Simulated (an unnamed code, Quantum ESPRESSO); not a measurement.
# Band line-up of the GaP/Si(110) superlattice, 5 + 5 layers, a = 5.38 Å, part 2 of 7

Aim: valence and conduction offsets of the GaP/Si(110) superlattice, 5 + 5 layers, a = 5.38 Å from the line-up of mean potentials.

Quantum ESPRESSO 7.5; plane-wave DFT, LDA, GBRV ultrasoft pseudopotentials; cross-check by the unnamed code with PAW datasets.

So far. Step 3 (Ground state of bulk GaP): The run needed 9 iterations to bring the estimated error under 1e-07 Ry.

### 4. Bands along a path of bulk GaP

A bands run reads the converged density and follows the path given under K_POINTS.

The input, a.bands.in:

```
&control
  prefix = 'a.bands'
  outdir = './out'
  pseudo_dir = './pseudo'
  calculation = 'bands'
/
&system
  ibrav = 0
  nat = 4
  ntyp = 2
  ecutwfc = 40
  ecutrho = 200
  occupations = 'smearing'
  smearing = 'fd'
  degauss = 0.002
  nbnd = 32
/
&electrons
  conv_thr = 1e-07
  mixing_beta = 0.5
  electron_maxstep = 120
/
ATOMIC_SPECIES
  Ga  69.7230  ga_lda_v1.4.uspp.F.UPF
  P   30.9738  p_lda_v1.5.uspp.F.UPF
CELL_PARAMETERS angstrom
  5.38000000000000 0.00000000000000 0.00000000000000
  0.00000000000000 3.80423448278363 0.00000000000000
  0.00000000000000 0.00000000000000 3.80423448278363
ATOMIC_POSITIONS crystal
  Ga  0.000000000000 0.000000000000 0.000000000000
  P   0.250000000000 0.500000000000 0.000000000000
  Ga  0.500000000000 0.500000000000 0.500000000000
  P   0.750000000000 0.000000000000 0.500000000000
K_POINTS crystal_b
6
  0.0000000000 0.0000000000 0.0000000000 20
  1.0000000000 0.0000000000 0.0000000000 1
  0.0000000000 0.0000000000 0.0000000000 20
  0.5000000000 0.0000000000 0.5000000000 1
  0.0000000000 0.0000000000 0.0000000000 20
  0.0000000000 0.5000000000 0.5000000000 1
```

Command:

```console
cp -r out/a.save out/a.bands.save
cp out/a.xml out/a.bands.xml
OMP_NUM_THREADS=1 mpirun -n 4 pw.x -nk 4 -in a.bands.in > a.bands.out
```

The log of the run:

```text
[banner, memory and clock lines left out]
Program PWSCF v.7.5 starts

          URL

     Atomic positions and unit cell read from directory:
     ./out/a.bands.save/

     Found identity + ( -0.5000 -0.5000 -0.5000) symmetry
     This is a supercell, fractional translations are disabled
     Message from routine setup:
     using ibrav=0 with symmetry is DISCOURAGED, use correct ibrav instead

     G-vector sticks info

     bravais-lattice index     =            0
     lattice parameter (alat)  =      10.1667  a.u.
     unit-cell volume          =     525.4283 (a.u.)^3
     number of atoms/cell      =            4
     number of atomic types    =            2
     number of electrons       =        48.00
     number of Kohn-Sham states=           32
     kinetic-energy cutoff     =      40.0000  Ry
     charge density cutoff     =     200.0000  Ry
     Exchange-correlation=  SLA  PZ   NOGX NOGC
                           (   1   1   0   0   0   0   0)

     celldm(1)=  10.166727  celldm(2)=   0.000000  celldm(3)=   0.000000
     celldm(4)=   0.000000  celldm(5)=   0.000000  celldm(6)=   0.000000

     crystal axes: (cart. coord. in units of alat)
               a(1) = (   1.000000   0.000000   0.000000 )
               a(2) = (   0.000000   0.707107   0.000000 )
               a(3) = (   0.000000   0.000000   0.707107 )

     reciprocal axes: (cart. coord. in units 2 pi/alat)
               b(1) = (  1.000000  0.000000  0.000000 )
               b(2) = (  0.000000  1.414214  0.000000 )
               b(3) = (  0.000000  0.000000  1.414214 )

     PseudoPot. # 1 for Ga read from file:
     ./pseudo/ga_lda_v1.4.uspp.F.UPF
     Pseudo is Ultrasoft + core correction, Zval = 19.0
     Generated by new atomic code, or converted to UPF format
     Using radial grid of  871 points,  6 beta functions with:
                l(1) =   0
                l(2) =   0
                l(3) =   1
                l(4) =   1
                l(5) =   2
                l(6) =   2
     Q(r) pseudized with  8 coefficients,  rinner =    1.250   1.250   1.250
                                                       1.250   1.250

     PseudoPot. # 2 for P  read from file:
     ./pseudo/p_lda_v1.5.uspp.F.UPF
     Pseudo is Ultrasoft + core correction, Zval =  5.0
     Generated by new atomic code, or converted to UPF format
     Using radial grid of  903 points,  6 beta functions with:
                l(1) =   0
                l(2) =   0
                l(3) =   1
                l(4) =   1
                l(5) =   2
                l(6) =   2
     Q(r) pseudized with  8 coefficients,  rinner =    1.300   1.300   1.300
                                                       1.300   1.300

     atomic species   valence    mass     pseudopotential
     Ga               19.00    69.72300     Ga( 1.00)
     P                 5.00    30.97380     P ( 1.00)

      8 Sym. Ops. (no inversion) found

   Cartesian axes

     site n.     atom                  positions (alat units)
         1        Ga     tau(   1) = (   0.0000000   0.0000000   0.0000000  )
         2        P      tau(   2) = (   0.2500000   0.3535534   0.0000000  )
         3        Ga     tau(   3) = (   0.5000000   0.3535534   0.3535534  )
         4        P      tau(   4) = (   0.7500000   0.0000000   0.3535534  )

     number of k points=    63  Fermi-Dirac smearing, width (Ry)=  0.0020
                       cart. coord. in units 2pi/alat
        k(    1) = (   0.0000000   0.0000000   0.0000000), wk =   0.0317460
        k(    2) = (   0.0500000   0.0000000   0.0000000), wk =   0.0317460
        k(    3) = (   0.1000000   0.0000000   0.0000000), wk =   0.0317460
        k(    4) = (   0.1500000   0.0000000   0.0000000), wk =   0.0317460
        k(    5) = (   0.2000000   0.0000000   0.0000000), wk =   0.0317460
        k(    6) = (   0.2500000   0.0000000   0.0000000), wk =   0.0317460
        k(    7) = (   0.3000000   0.0000000   0.0000000), wk =   0.0317460
        k(    8) = (   0.3500000   0.0000000   0.0000000), wk =   0.0317460
        k(    9) = (   0.4000000   0.0000000   0.0000000), wk =   0.0317460
        k(   10) = (   0.4500000   0.0000000   0.0000000), wk =   0.0317460
        k(   11) = (   0.5000000   0.0000000   0.0000000), wk =   0.0317460
        k(   12) = (   0.5500000   0.0000000   0.0000000), wk =   0.0317460
        k(   13) = (   0.6000000   0.0000000   0.0000000), wk =   0.0317460
        k(   14) = (   0.6500000   0.0000000   0.0000000), wk =   0.0317460
        k(   15) = (   0.7000000   0.0000000   0.0000000), wk =   0.0317460
        k(   16) = (   0.7500000   0.0000000   0.0000000), wk =   0.0317460
        k(   17) = (   0.8000000   0.0000000   0.0000000), wk =   0.0317460
        k(   18) = (   0.8500000   0.0000000   0.0000000), wk =   0.0317460
        k(   19) = (   0.9000000   0.0000000   0.0000000), wk =   0.0317460
        k(   20) = (   0.9500000   0.0000000   0.0000000), wk =   0.0317460
        k(   21) = (   1.0000000   0.0000000   0.0000000), wk =   0.0317460
        k(   22) = (   0.0000000   0.0000000   0.0000000), wk =   0.0317460
        k(   23) = (   0.0250000   0.0000000   0.0353553), wk =   0.0317460
        k(   24) = (   0.0500000   0.0000000   0.0707107), wk =   0.0317460
        k(   25) = (   0.0750000   0.0000000   0.1060660), wk =   0.0317460
        k(   26) = (   0.1000000   0.0000000   0.1414214), wk =   0.0317460
        k(   27) = (   0.1250000   0.0000000   0.1767767), wk =   0.0317460
        k(   28) = (   0.1500000   0.0000000   0.2121320), wk =   0.0317460
        k(   29) = (   0.1750000   0.0000000   0.2474874), wk =   0.0317460
        k(   30) = (   0.2000000   0.0000000   0.2828427), wk =   0.0317460
        k(   31) = (   0.2250000   0.0000000   0.3181981), wk =   0.0317460
        k(   32) = (   0.2500000   0.0000000   0.3535534), wk =   0.0317460
        k(   33) = (   0.2750000   0.0000000   0.3889087), wk =   0.0317460
        k(   34) = (   0.3000000   0.0000000   0.4242641), wk =   0.0317460
        k(   35) = (   0.3250000   0.0000000   0.4596194), wk =   0.0317460
        k(   36) = (   0.3500000   0.0000000   0.4949747), wk =   0.0317460
        k(   37) = (   0.3750000   0.0000000   0.5303301), wk =   0.0317460
        k(   38) = (   0.4000000   0.0000000   0.5656854), wk =   0.0317460
        k(   39) = (   0.4250000   0.0000000   0.6010408), wk =   0.0317460
        k(   40) = (   0.4500000   0.0000000   0.6363961), wk =   0.0317460
        k(   41) = (   0.4750000   0.0000000   0.6717514), wk =   0.0317460
        k(   42) = (   0.5000000   0.0000000   0.7071068), wk =   0.0317460
        k(   43) = (   0.0000000   0.0000000   0.0000000), wk =   0.0317460
[...]
9.6300   9.6892  12.5979  12.6279  12.6279  12.6541  16.1246  16.1566

          k = 0.5000 0.0000 0.7071 (  2208 PWs)   bands (ev):

   -85.7337 -85.7336 -85.7336 -85.7329 -85.7327 -85.7327  -6.7658  -6.7655
    -6.6442  -6.6441  -6.6438  -6.6437  -6.5510  -6.5508  -6.5503  -6.5502
    -2.5965  -2.5965   1.0633   1.0634   6.8189   6.8189   6.8190   6.8191
     9.6247   9.6247  12.6238  12.6239  12.6239  12.6239  16.1249  16.1250

          k = 0.0000 0.0000 0.0000 (  2245 PWs)   bands (ev):

   -85.7342 -85.7339 -85.7339 -85.7333 -85.7328 -85.7328  -6.8036  -6.6722
    -6.6722  -6.6721  -6.6020  -6.5975  -6.5975  -6.5591  -6.5589  -6.5339
    -4.8188  -1.6216   0.9655   5.1605   5.1605   8.0072   8.0075   8.0075
     9.4272   9.6454   9.9333  11.7847  11.7847  11.7847  16.6658  17.7909

          k = 0.0000 0.0354 0.0354 (  2245 PWs)   bands (ev):

   -85.7342 -85.7339 -85.7338 -85.7333 -85.7329 -85.7329  -6.8032  -6.6734
    -6.6717  -6.6716  -6.6022  -6.5982  -6.5970  -6.5591  -6.5588  -6.5342
    -4.8072  -1.6190   0.9702   5.1319   5.1349   7.8983   7.9710   7.9713
     9.4817   9.7004  10.0385  11.7500  11.8328  11.8329  16.7267  17.6639

          k = 0.0000 0.0707 0.0707 (  2247 PWs)   bands (ev):

   -85.7341 -85.7339 -85.7338 -85.7333 -85.7330 -85.7329  -6.8018  -6.6769
    -6.6704  -6.6703  -6.6027  -6.6002  -6.5956  -6.5596  -6.5584  -6.5350
    -4.7726  -1.6114   0.9840   5.0513   5.0632   7.6233   7.8682   7.8685
     9.6402   9.8604  10.2989  11.6529  11.9717  11.9717  16.9005  17.3416

          k = 0.0000 0.1061 0.1061 (  2257 PWs)   bands (ev):

   -85.7341 -85.7339 -85.7339 -85.7333 -85.7330 -85.7330  -6.7997  -6.6824
    -6.6683  -6.6682  -6.6034  -6.6031  -6.5935  -6.5606  -6.5576  -6.5363
    -4.7152  -1.5995   1.0059   4.9318   4.9577   7.2617   7.7126   7.7128
     9.8904  10.1126  10.6234  11.5143  12.1873  12.1873  16.8900  17.2060

          k = 0.0000 0.1414 0.1414 (  2251 PWs)   bands (ev):

   -85.7341 -85.7340 -85.7338 -85.7332 -85.7331 -85.7329  -6.7968  -6.6897
    -6.6654  -6.6653  -6.6075  -6.6035  -6.5911  -6.5620  -6.5566  -6.5380
    -4.6354  -1.5843   1.0345   4.7896   4.8338   6.8590   7.5203   7.5206
    10.2168  10.4413  10.9160  11.3919  12.4632  12.4632  16.4482  17.1135

          k = 0.0000 0.1768 0.1768 (  2260 PWs)   bands (ev):

   -85.7341 -85.7340 -85.7339 -85.7333 -85.7331 -85.7330  -6.7936  -6.6983
    -6.6618  -6.6617  -6.6122  -6.6038  -6.5883  -6.5638  -6.5554  -6.5401
    -4.5337  -1.5673   1.0675   4.6407   4.7061   6.4363   7.3060   7.3063
    10.6039  10.8310  10.9555  11.4844  12.7848  12.7848  16.0281  16.5355

          k = 0.0000 0.2121 0.2121 (  2268 PWs)   bands (ev):

   -85.7342 -85.7340 -85.7340 -85.7333 -85.7332 -85.7331  -6.7902  -6.7078
    -6.6575  -6.6574  -6.6171  -6.6040  -6.5854  -6.5661  -6.5539  -6.5424
    -4.4109  -1.5501   1.1021   4.4990   4.5865   6.0034   7.0809   7.0812
    10.7872  11.0375  11.2681  11.7211  13.1406  13.1407  15.6856  15.9442

          k = 0.0000 0.2475 0.2475 (  2256 PWs)   bands (ev):

   -85.7341 -85.7339 -85.7339 -85.7333 -85.7330 -85.7330  -6.7869  -6.7179
    -6.6526  -6.6525  -6.6216  -6.6042  -6.5824  -6.5687  -6.5522  -6.5448
    -4.2675  -1.5344   1.1347   4.3759   4.4845   5.5656   6.8535   6.8537
    10.5838  11.5024  11.7391  11.8953  13.5223  13.5223  15.3534  15.3933

          k = 0.0000 0.2828 0.2828 (  2244 PWs)   bands (ev):

   -85.7341 -85.7339 -85.7337 -85.7332 -85.7330 -85.7328  -6.7842  -6.7282
    -6.6473  -6.6472  -6.6254  -6.6043  -6.5799  -6.5716  -6.5504  -6.5469
    -4.1043  -1.5218   1.1616   4.2808   4.4069   5.1258   6.6297   6.6300
    10.3802  11.9420  11.9761  12.2265  13.9236  13.9237  14.7805  14.8075

          k = 0.0000 0.3182 0.3182 (  2244 PWs)   bands (ev):

   -85.7340 -85.7339 -85.7338 -85.7332 -85.7330 -85.7329  -6.7824  -6.7386
    -6.6416  -6.6415  -6.6278  -6.6043  -6.5780  -6.5749  -6.5486  -6.5485
    -3.9222  -1.5137   1.1795   4.2207   4.3586   4.6861   6.4142   6.4144
    10.1866  11.8520  12.4023  12.6868  14.2689  14.3136  14.3401  14.3402

          k = 0.0000 0.3536 0.3536 (  2242 PWs)   bands (ev):

   -85.7340 -85.7339 -85.7337 -85.7331 -85.7330 -85.7328  -6.7818  -6.7486
    -6.6358  -6.6357  -6.6287  -6.6043  -6.5783  -6.5773  -6.5492  -6.5465
    -3.7223  -1.5108   1.1857   4.2001   4.2482   4.3421   6.2101   6.2103
    10.0085  11.6585  12.6078  12.9337  14.0049  14.0855  14.7687  14.7688

          k = 0.0000 0.3889 0.3889 (  2232 PWs)   bands (ev):

   -85.7340 -85.7338 -85.7337 -85.7331 -85.7329 -85.7327  -6.7824  -6.7581
    -6.6300  -6.6299  -6.6277  -6.6043  -6.5818  -6.5780  -6.5486  -6.5446
    -3.5058  -1.5137   1.1795   3.8140   4.2206   4.3586   6.0201   6.0203
     9.8492  11.4068  12.4024  12.6867  14.2689  14.3135  15.2071  15.2071

          k = 0.0000 0.4243 0.4243 (  2248 PWs)   bands (ev):

   -85.7340 -85.7339 -85.7338 -85.7332 -85.7330 -85.7329  -6.7843  -6.7671
    -6.6255  -6.6242  -6.6240  -6.6043  -6.5853  -6.5798  -6.5470  -6.5427
    -3.2746  -1.5218   1.1617   3.3855   4.2807   4.4069   5.8460   5.8462
     9.7110  11.1321  11.9762  12.2264  14.7806  14.8074  15.6531  15.6532

          k = 0.0000 0.4596 0.4596 (  2244 PWs)   bands (ev):

   -85.7339 -85.7339 -85.7338 -85.7331 -85.7330 -85.7329  -6.7870  -6.7752
    -6.6216  -6.6187  -6.6185  -6.6042  -6.5887  -6.5824  -6.5449  -6.5409
    -3.0307  -1.5344   1.1347   2.9657   4.3758   4.4845   5.6894   5.6897
     9.5955  10.8573  11.5026  11.7391  15.3535  15.3932  16.1053  16.1054

          k = 0.0000 0.4950 0.4950 (  2252 PWs)   bands (ev):

   -85.7340 -85.7339 -85.7339 -85.7331 -85.7330 -85.7330  -6.7903  -6.7825
    -6.6171  -6.6135  -6.6134  -6.6040  -6.5918  -6.5853  -6.5425  -6.5392
    -2.7775  -1.5502   1.1021   2.5583   4.4988   4.5865   5.5516   5.5518
     9.5039  10.5955  11.0376  11.2680  15.9443  16.0136  16.5615  16.5615

          k = 0.0000 0.5303 0.5303 (  2244 PWs)   bands (ev):

   -85.7340 -85.7340 -85.7337 -85.7331 -85.7331 -85.7328  -6.7936  -6.7888
    -6.6122  -6.6090  -6.6088  -6.6038  -6.5946  -6.5882  -6.5402  -6.5377
    -2.5199  -1.5674   1.0676   2.1688   4.6406   4.7061   5.4335   5.4337
     9.4372  10.3549  10.6040  10.8310  16.5356  16.6429  17.0185  17.0186

          k = 0.0000 0.5657 0.5657 (  2250 PWs)   bands (ev):

   -85.7340 -85.7339 -85.7338 -85.7331 -85.7331 -85.7330  -6.7969  -6.7941
    -6.6075  -6.6050  -6.6049  -6.6035  -6.5971  -6.5910  -6.5381  -6.5365
    -2.2652  -1.5844   1.0346   1.8052   4.7894   4.8338   5.3359   5.3361
     9.3958  10.1402  10.2169  10.4413  17.1136  17.2588  17.4710  17.4710

          k = 0.0000 0.6010 0.6010 (  2248 PWs)   bands (ev):

   -85.7339 -85.7339 -85.7339 -85.7331 -85.7330 -85.7330  -6.7998  -6.7983
    -6.6034  -6.6031  -6.6018  -6.6016  -6.5991  -6.5935  -6.5364  -6.5354
    -2.0253  -1.5996   1.0060   1.4800   4.9316   4.9577   5.2594   5.2596
     9.3795   9.8906   9.9550  10.1126  17.6622  17.8302  17.9079  17.9080

          k = 0.0000 0.6364 0.6364 (  2242 PWs)   bands (ev):

   -85.7340 -85.7338 -85.7338 -85.7331 -85.7330 -85.7329  -6.8019  -6.8013
    -6.6026  -6.6006  -6.6003  -6.5994  -6.5992  -6.5955  -6.5352  -6.5346
    -1.8193  -1.6115   0.9841   1.2126   5.0511   5.0632   5.2044   5.2047
     9.3867   9.6404   9.8027   9.8604  18.1575  18.3055  18.3056  18.3075

          k = 0.0000 0.6718 0.6718 (  2232 PWs)   bands (ev):

   -85.7339 -85.7338 -85.7337 -85.7330 -85.7329 -85.7329  -6.8032  -6.8031
    -6.6022  -6.6015  -6.5984  -6.5980  -6.5976  -6.5970  -6.5345  -6.5340
    -1.6747  -1.6191   0.9703   1.0310   5.1317   5.1350   5.1713   5.1715
     9.4106   9.4818   9.6914   9.7004  18.5543  18.6116  18.6117  18.6248

          k = 0.0000 0.7071 0.7071 (  2212 PWs)   bands (ev):

   -85.7337 -85.7337 -85.7336 -85.7328 -85.7328 -85.7328  -6.8037  -6.8037
    -6.6021  -6.6017  -6.5978  -6.5975  -6.5975  -6.5970  -6.5342  -6.5338
    -1.6217  -1.6217   0.9655   0.9657   5.1603   5.1603   5.1605   5.1605
     9.4273   9.4273   9.6454   9.6455  18.7341  18.7341  18.7341  18.7342

     XML data file, pseudopotentials, collected wavefunctions

```

Numbers from this step:

```
valence top, on the run's zero       : 8.007 eV
conduction bottom, on the run's zero : 9.379 eV
gap by band count                    : 1.372 eV
```

Band numbers count within the set of bands kept for display; the cell holds two formula units, so the X point along 001 folds onto the zone centre. The electronic bands at the labelled points (eV, zero at the Fermi level, which the smearing puts inside the gap; v1 is the highest filled band, c1 the lowest empty one):

```
  point     v4     v3     v2     v1    c1    c2    c3    c4
      L  -1.93  -1.93  -1.93  -1.93  0.87  0.87  3.87  3.87
halfway  -4.19  -2.91  -1.45  -1.45  1.38  1.56  3.92  3.92
      Γ  -3.59  -0.74  -0.74  -0.74  0.68  0.89  1.18  3.03
halfway  -4.50  -4.41  -2.54  -2.54  1.26  2.91  3.86  4.18
      X  -3.59  -3.59  -3.59  -3.59  0.68  0.68  0.89  0.89
```

### 5. Potential by pp.x of bulk GaP

plot_num = 11 writes the bare and Hartree potential, whose mean serves as the common reference.

The input, a.pot.in:

```
&inputpp
  prefix = 'a'
  outdir = './out'
  filplot = 'a.pot.dat'
  plot_num = 11
/
```

Command:

```console
OMP_NUM_THREADS=1 mpirun -n 4 pp.x -in a.pot.in > a.pot.out
```

The log of the run:

```text
[banner, memory and clock lines left out]
Program POST-PROC v.7.5 starts

          URL

     ./out/a.save/

     IMPORTANT: XC functional enforced from input :
     Exchange-correlation= PZ
                           (   1   1   0   0   0   0   0)
     Any further DFT definition will be discarded
     Please, verify this is what you really want

     Check: negative core charge=   -0.000001

     Calling punch_plot, plot_num =  11
     Writing data to file  a.pot.dat
     Message from routine chdens:
     namelist plot not found or invalid, exiting
```

Electrostatic potential energy of an electron; zero at the Fermi level, which the smearing puts inside the gap. Potential energy, planar mean against z:

z (Å), potential energy, planar mean (eV) and a bar from the least value:
```
     0.00      -10.8 
     0.11      -10.5 #
     0.21       -9.6 ####
     0.32       -8.2 ########
     0.42       -6.4 #############
     0.53       -4.6 ###################
     0.63       -3.0 #######################
     0.74       -1.8 ###########################
     0.85       -1.0 #############################
     0.95       -0.8 ##############################
     1.06       -1.0 #############################
     1.16       -1.8 ###########################
     1.27       -3.0 #######################
     1.37       -4.6 ###################
     1.48       -6.4 #############
     1.59       -8.2 ########
     1.69       -9.6 ####
     1.80      -10.5 #
     1.90      -10.8 
     2.01      -10.5 #
     2.11       -9.6 ####
     2.22       -8.2 ########
     2.32       -6.4 #############
     2.43       -4.6 ###################
     2.54       -3.0 #######################
     2.64       -1.8 ###########################
     2.75       -1.0 #############################
     2.85       -0.8 ##############################
     2.96       -1.0 #############################
     3.06       -1.8 ###########################
     3.17       -3.0 #######################
     3.28       -4.6 ###################
     3.38       -6.4 #############
     3.49       -8.2 ########
     3.59       -9.6 ####
     3.70      -10.5 #
```

### 6. Planar and running averages of bulk GaP

A running mean over one period damps the atomic wiggles and leaves the mean of this pseudopotential's potential.

The input, a.avg.in:

```
1
a.pot.dat
1.0
40
3
7.1889612863
```

Command:

```console
OMP_NUM_THREADS=1 average.x < a.avg.in > a.avg.out
```

The log of the run:

```text
[banner, memory and clock lines left out]
Program AVERAGE v.7.5 starts

          URL

     Reading header from file  a.pot.dat
     Reading data from file  a.pot.dat
     Output written to file avg.dat

[...]
```

This step gave:

| Item | Value |
| --- | --- |
| average.x's running mean over the crystal, on the run's own zero | 3.109 eV |
| mean potential by an exact Fourier window over the crystal, on the run's own zero | 3.109 eV |

Electrostatic potential energy of an electron; zero at the Fermi level, which the smearing puts inside the gap; window 3.8042 Å. The potential energy, running mean stays at -5.64 eV for z from 0 to 3.71 Å.

(Part 2 of 7 ends here.)

[Logs are printed without paths, hosts, clocks, repeated set-up lines and the standing remarks that a program may print on its own settings, such as how far it seeks lower states.]

[Hosts, paths, dates, database ids (printed as entryN), source tags and the programs' standing remarks are cut or masked in the printed files.]

[Maps of the electrostatic potential energy from the unnamed code leave out the sawtooth potential of an applied field or a dipole correction, so their vacuum need not be flat; planar profiles and work functions include it.]
